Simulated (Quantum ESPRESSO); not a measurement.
# AlAs: band edges, effective masses and transport, part 3 of 5

How do electrons and holes move in AlAs? Find the band edges, their curvature and the transport coefficients against doping.

Quantum ESPRESSO 7.5; DFT PBEsol, scalar-relativistic, plane waves, GBRV ultrasoft pseudopotentials.

So far, gap on the ground-state mesh (eV): step 2 (a first look on a coarse mesh) 1.31; step 3 (relaxing the structure) 1.33. The relaxed cell has a = 5.679 Å (conventional setting).

## Step 4: Ground state

The self-consistent density of the unstrained cell, on which its band runs build.

The input, scf.in:

```
&CONTROL
  calculation = 'scf'
  prefix      = 'x'
  outdir      = './tmp'
  pseudo_dir  = './pseudo'
  tprnfor     = .true.
  tstress     = .true.
/
&SYSTEM
  ibrav       = 0
  nat         = 2
  ntyp        = 2
  ecutwfc     = 40.0
  ecutrho     = 240.0
  occupations = 'fixed'
  nbnd        = 6
/
&ELECTRONS
  conv_thr         = 1.0d-12
  mixing_beta      = 0.7
  electron_maxstep = 100
/
ATOMIC_SPECIES
 Al     26.9815  Al.upf
 As     74.9216  As.upf
CELL_PARAMETERS angstrom
     0.000000000    2.839709322    2.839709322
     2.839709322    0.000000000    2.839709322
     2.839709322    2.839709322    0.000000000
ATOMIC_POSITIONS crystal
 Al     0.000000000   0.000000000   0.000000000
 As     0.250000000   0.250000000   0.250000000
K_POINTS automatic
 8 8 8 0 0 0
```

On the command line:

```sh
$ OMP_NUM_THREADS=1 mpirun -n 8 pw.x -nk 8 -in scf.in > scf.out
```

What it wrote:

```text
[banner, memory and clock lines left out]
Program PWSCF v.7.5

     Message from routine setup:
     using ibrav=0 with symmetry is DISCOURAGED, use correct ibrav instead

     G-vector sticks info

     bravais-lattice index     =            0
     lattice parameter (alat)  =       7.5891  a.u.
     unit-cell volume          =     309.0639 (a.u.)^3
     number of atoms/cell      =            2
     number of atomic types    =            2
     number of electrons       =         8.00
     number of Kohn-Sham states=            6
     kinetic-energy cutoff     =      40.0000  Ry
     charge density cutoff     =     240.0000  Ry
     scf convergence threshold =      1.0E-12
     mixing beta               =       0.7000
     number of iterations used =            8  plain     mixing
     Exchange-correlation= SLA  PW   PSX  PSC
                           (   1   4  10   8   0   0   0)

     celldm(1)=   7.589056  celldm(2)=   0.000000  celldm(3)=   0.000000
     celldm(4)=   0.000000  celldm(5)=   0.000000  celldm(6)=   0.000000

     crystal axes: (cart. coord. in units of alat)
               a(1) = (   0.000000   0.707107   0.707107 )
               a(2) = (   0.707107   0.000000   0.707107 )
               a(3) = (   0.707107   0.707107   0.000000 )

     reciprocal axes: (cart. coord. in units 2 pi/alat)
               b(1) = ( -0.707107  0.707107  0.707107 )
               b(2) = (  0.707107 -0.707107  0.707107 )
               b(3) = (  0.707107  0.707107 -0.707107 )

     PseudoPot. # 1 for Al read from file:
     ./pseudo/Al.upf
     Pseudo is Ultrasoft + core correction, Zval =  3.0
     Using radial grid of  893 points,  3 beta functions with:
                l(1) =   0
                l(2) =   1
                l(3) =   2
     Q(r) pseudized with  8 coefficients,  rinner =    0.900   0.900   0.900
                                                       0.900   0.900

     PseudoPot. # 2 for As read from file:
     ./pseudo/As.upf
     Pseudo is Ultrasoft + core correction, Zval =  5.0
     Using radial grid of  875 points,  6 beta functions with:
                l(1) =   0
                l(2) =   0
                l(3) =   1
                l(4) =   1
                l(5) =   2
                l(6) =   2
     Q(r) pseudized with  8 coefficients,  rinner =    1.300   1.300   1.300
                                                       1.300   1.300

     atomic species   valence    mass     pseudopotential
     Al                3.00    26.98150     Al( 1.00)
     As                5.00    74.92160     As( 1.00)

     24 Sym. Ops. (no inversion) found

   Cartesian axes

     site n.     atom                  positions (alat units)
         1        Al     tau(   1) = (   0.0000000   0.0000000   0.0000000  )
         2        As     tau(   2) = (   0.3535534   0.3535534   0.3535534  )

     number of k points=    29
                       cart. coord. in units 2pi/alat
        k(    1) = (   0.0000000   0.0000000   0.0000000), wk =   0.0039062
        k(    2) = (   0.0883883   0.0883883  -0.0883883), wk =   0.0312500
        k(    3) = (   0.1767767   0.1767767  -0.1767767), wk =   0.0312500
        k(    4) = (   0.2651650   0.2651650  -0.2651650), wk =   0.0312500
        k(    5) = (  -0.3535534  -0.3535534   0.3535534), wk =   0.0156250
        k(    6) = (   0.1767767   0.0000000   0.0000000), wk =   0.0234375
        k(    7) = (   0.2651650   0.0883883  -0.0883883), wk =   0.0937500
        k(    8) = (   0.3535534   0.1767767  -0.1767767), wk =   0.0937500
        k(    9) = (  -0.2651650  -0.4419417   0.4419417), wk =   0.0937500
        k(   10) = (  -0.1767767  -0.3535534   0.3535534), wk =   0.0937500
        k(   11) = (  -0.0883883  -0.2651650   0.2651650), wk =   0.0937500
        k(   12) = (   0.0000000  -0.1767767   0.1767767), wk =   0.0468750
        k(   13) = (   0.3535534   0.0000000   0.0000000), wk =   0.0234375
        k(   14) = (   0.4419417   0.0883883  -0.0883883), wk =   0.0937500
        k(   15) = (  -0.1767767  -0.5303301   0.5303301), wk =   0.0937500
        k(   16) = (  -0.0883883  -0.4419417   0.4419417), wk =   0.0937500
[...]
k(   22) = (   0.3535534   0.1767767   0.0000000), wk =   0.0937500
        k(   23) = (  -0.2651650  -0.4419417   0.6187184), wk =   0.1875000
        k(   24) = (  -0.1767767  -0.3535534   0.5303301), wk =   0.0937500
        k(   25) = (  -0.1767767  -0.5303301   0.7071068), wk =   0.0937500
        k(   26) = (  -0.0883883  -0.4419417   0.6187184), wk =   0.1875000
        k(   27) = (   0.0000000  -0.3535534   0.5303301), wk =   0.0937500
        k(   28) = (  -0.7071068   0.1767767  -0.0000000), wk =   0.0468750
        k(   29) = (  -0.7071068   0.3535534   0.0000000), wk =   0.0234375

     Dense  grid:    19579 G-vectors     FFT dimensions: (  40,  40,  40)

     Smooth grid:    10489 G-vectors     FFT dimensions: (  32,  32,  32)

     Initial potential from superposition of free atoms

     starting charge       7.9974, renormalised to       8.0000
     Starting wfcs are    8 randomized atomic wfcs

     per-process dynamical memory:    20.2 Mb

     Self-consistent Calculation

     iteration #  1     ecut=    40.00 Ry     beta= 0.70
     Davidson diagonalization with overlap
     ethr =  1.00E-02,  avg # of iterations =  2.9

     Threshold (ethr) on eigenvalues was too large:
     Diagonalizing with lowered threshold

     Davidson diagonalization with overlap
     ethr =  7.58E-04,  avg # of iterations =  1.1

     total energy              =     -46.69898888 Ry
     estimated scf accuracy    <       0.06160959 Ry

     iteration #  2     ecut=    40.00 Ry     beta= 0.70
     Davidson diagonalization with overlap
     ethr =  7.70E-04,  avg # of iterations =  2.0

     total energy              =     -46.70911543 Ry
     estimated scf accuracy    <       0.00707307 Ry

     iteration #  3     ecut=    40.00 Ry     beta= 0.70
     Davidson diagonalization with overlap
     ethr =  8.84E-05,  avg # of iterations =  2.7

     total energy              =     -46.71035455 Ry
     estimated scf accuracy    <       0.00028688 Ry

     iteration #  4     ecut=    40.00 Ry     beta= 0.70
     Davidson diagonalization with overlap
     ethr =  3.59E-06,  avg # of iterations =  4.6

     total energy              =     -46.71037127 Ry
     estimated scf accuracy    <       0.00001886 Ry

     iteration #  5     ecut=    40.00 Ry     beta= 0.70
     Davidson diagonalization with overlap
     ethr =  2.36E-07,  avg # of iterations =  3.9

     total energy              =     -46.71037965 Ry
     estimated scf accuracy    <       0.00000044 Ry

     iteration #  6     ecut=    40.00 Ry     beta= 0.70
     Davidson diagonalization with overlap
     ethr =  5.53E-09,  avg # of iterations =  5.7

     total energy              =     -46.71038093 Ry
     estimated scf accuracy    <       0.00000003 Ry

     iteration #  7     ecut=    40.00 Ry     beta= 0.70
     Davidson diagonalization with overlap
     ethr =  3.14E-10,  avg # of iterations =  4.1

     total energy              =     -46.71038094 Ry
     estimated scf accuracy    <       0.00000002 Ry

     iteration #  8     ecut=    40.00 Ry     beta= 0.70
     Davidson diagonalization with overlap
     ethr =  2.07E-10,  avg # of iterations =  1.6

     total energy              =     -46.71038094 Ry
     estimated scf accuracy    <          4.9E-12 Ry

     iteration #  9     ecut=    40.00 Ry     beta= 0.70
     Davidson diagonalization with overlap
     ethr =  1.00E-13,  avg # of iterations = 12.3

     total energy              =     -46.71038094 Ry
     estimated scf accuracy    <          5.9E-11 Ry

     iteration # 10     ecut=    40.00 Ry     beta= 0.70
     Davidson diagonalization with overlap
     ethr =  1.00E-13,  avg # of iterations =  3.2

     total energy              =     -46.71038094 Ry
     estimated scf accuracy    <          9.8E-12 Ry

     iteration # 11     ecut=    40.00 Ry     beta= 0.70
     Davidson diagonalization with overlap
     ethr =  1.00E-13,  avg # of iterations =  2.0

     End of self-consistent calculation

          k = 0.0000 0.0000 0.0000 (  1363 PWs)   bands (ev):

    -7.1645   4.6928   4.6928   4.6928   6.5623   8.9217

          k = 0.0884 0.0884-0.0884 (  1321 PWs)   bands (ev):

    -7.0128   3.2406   4.5305   4.5305   7.3422   9.2043

          k = 0.1768 0.1768-0.1768 (  1332 PWs)   bands (ev):

    -6.5918   1.2859   4.2114   4.2114   7.1828   9.5450

          k = 0.2652 0.2652-0.2652 (  1329 PWs)   bands (ev):

    -6.0474  -0.2555   3.9575   3.9575   6.8411   9.4290

          k =-0.3536-0.3536 0.3536 (  1308 PWs)   bands (ev):

    -5.7567  -0.8878   3.8654   3.8654   6.7119   9.3118

          k = 0.1768 0.0000 0.0000 (  1323 PWs)   bands (ev):

    -6.9618   3.2825   4.1906   4.1906   8.0112   8.2610

          k = 0.2652 0.0884-0.0884 (  1334 PWs)   bands (ev):

    -6.6283   1.7902   3.8042   3.8373   7.9431   8.7265

          k = 0.3536 0.1768-0.1768 (  1327 PWs)   bands (ev):

    -6.1111   0.2257   3.3593   3.5820   7.6500   9.1589

          k =-0.2652-0.4419 0.4419 (  1325 PWs)   bands (ev):

    -5.6966  -0.7027   2.9796   3.5936   7.5102   9.0795

          k =-0.1768-0.3536 0.3536 (  1323 PWs)   bands (ev):

    -5.7976  -0.4921   2.8394   3.8270   7.6123   9.2251

          k =-0.0884-0.2652 0.2652 (  1329 PWs)   bands (ev):

    -6.2957   0.7068   3.0143   4.2007   7.9083   9.6742

          k = 0.0000-0.1768 0.1768 (  1321 PWs)   bands (ev):

    -6.7699   2.2193   3.6279   4.5274   8.0107   9.0582

          k = 0.3536 0.0000 0.0000 (  1331 PWs)   bands (ev):

    -6.3944   1.4589   3.3446   3.3446   7.1857   8.3599

          k = 0.4419 0.0884-0.0884 (  1317 PWs)   bands (ev):

    -5.9582   0.4486   2.7199   3.0733   7.1167   8.3646

          k =-0.1768-0.5303 0.5303 (  1318 PWs)   bands (ev):

    -5.5290  -0.3607   1.9478   3.0722   7.1581   9.7636

          k =-0.0884-0.4419 0.4419 (  1316 PWs)   bands (ev):

    -5.4670  -0.4383   1.5309   3.3387   7.4506  10.4614

          k = 0.0000-0.3536 0.3536 (  1320 PWs)   bands (ev):

[...]
k = 0.5303-0.0000 0.0000 (  1323 PWs)   bands (ev):

[...]
k =-0.0884-0.6187 0.6187 (  1313 PWs)   bands (ev):

[...]
k = 0.0000-0.5303 0.5303 (  1306 PWs)   bands (ev):

[...]
k =-0.7071 0.0000 0.0000 (  1298 PWs)   bands (ev):

[...]
k = 0.3536 0.1768 0.0000 (  1322 PWs)   bands (ev):

[...]
k =-0.2652-0.4419 0.6187 (  1317 PWs)   bands (ev):

[...]
k =-0.1768-0.3536 0.5303 (  1316 PWs)   bands (ev):

[...]
k =-0.1768-0.5303 0.7071 (  1330 PWs)   bands (ev):

    -5.5596  -0.1295   2.1247   2.6428   7.4076   8.3141

          k =-0.0884-0.4419 0.6187 (  1315 PWs)   bands (ev):

    -5.2882  -0.4167   1.4719   2.4773   7.8160   9.7090

          k = 0.0000-0.3536 0.5303 (  1318 PWs)   bands (ev):

    -5.3847  -0.2989   1.3268   2.7953   8.2734   9.8699

          k =-0.7071 0.1768-0.0000 (  1312 PWs)   bands (ev):

    -5.1981  -0.5884   1.9885   2.1371   7.0963   8.0025

          k =-0.7071 0.3536 0.0000 (  1316 PWs)   bands (ev):

    -5.1818  -0.3954   1.5029   1.8471   8.9306  10.2962

     highest occupied, lowest unoccupied level (ev):     4.6928    6.0254

!    total energy              =     -46.71038094 Ry
     estimated scf accuracy    <          1.9E-14 Ry

     The total energy is the sum of the following terms:
     one-electron contribution =       3.96879023 Ry
     hartree contribution      =       1.63143155 Ry
     xc contribution           =     -35.54446044 Ry
     ewald contribution        =     -16.76614228 Ry

     convergence has been achieved in  11 iterations

     Forces acting on atoms (cartesian axes, Ry/au):

     atom    1 type  1   force =     0.00000000    0.00000000   -0.00000000
     atom    2 type  2   force =     0.00000000    0.00000000    0.00000000

     Total force =     0.000000     Total SCF correction =     0.000000

     Computing stress (Cartesian axis) and pressure

          total   stress  (Ry/bohr**3)                   (kbar)     P=        0.02
   0.00000016  -0.00000000   0.00000000            0.02       -0.00        0.00
   0.00000000   0.00000016  -0.00000000            0.00        0.02       -0.00
   0.00000000   0.00000000   0.00000016            0.00        0.00        0.02

     XML data file, charge density, pseudopotentials, collected wavefunctions
```

The job ended after 3 s (8 MPI ranks of Arm Neoverse V2, shared host; peak memory 0.08 GiB; 19 s of CPU time).

At this level the gap is 1.33 eV on the k-mesh of the self-consistent run, which can miss the band edges.

(Part 3 of 5 ends here.)

[Launcher and loader lines and one remark on files are left out of these logs.]

[Logs are printed without paths, hosts, clocks, repeated set-up lines and the standing remarks that a program may print on its own settings, such as how far it seeks lower states.]

[Hosts, paths, dates, database ids (printed as entryN), source tags and the programs' standing remarks are cut or masked in the printed files.]
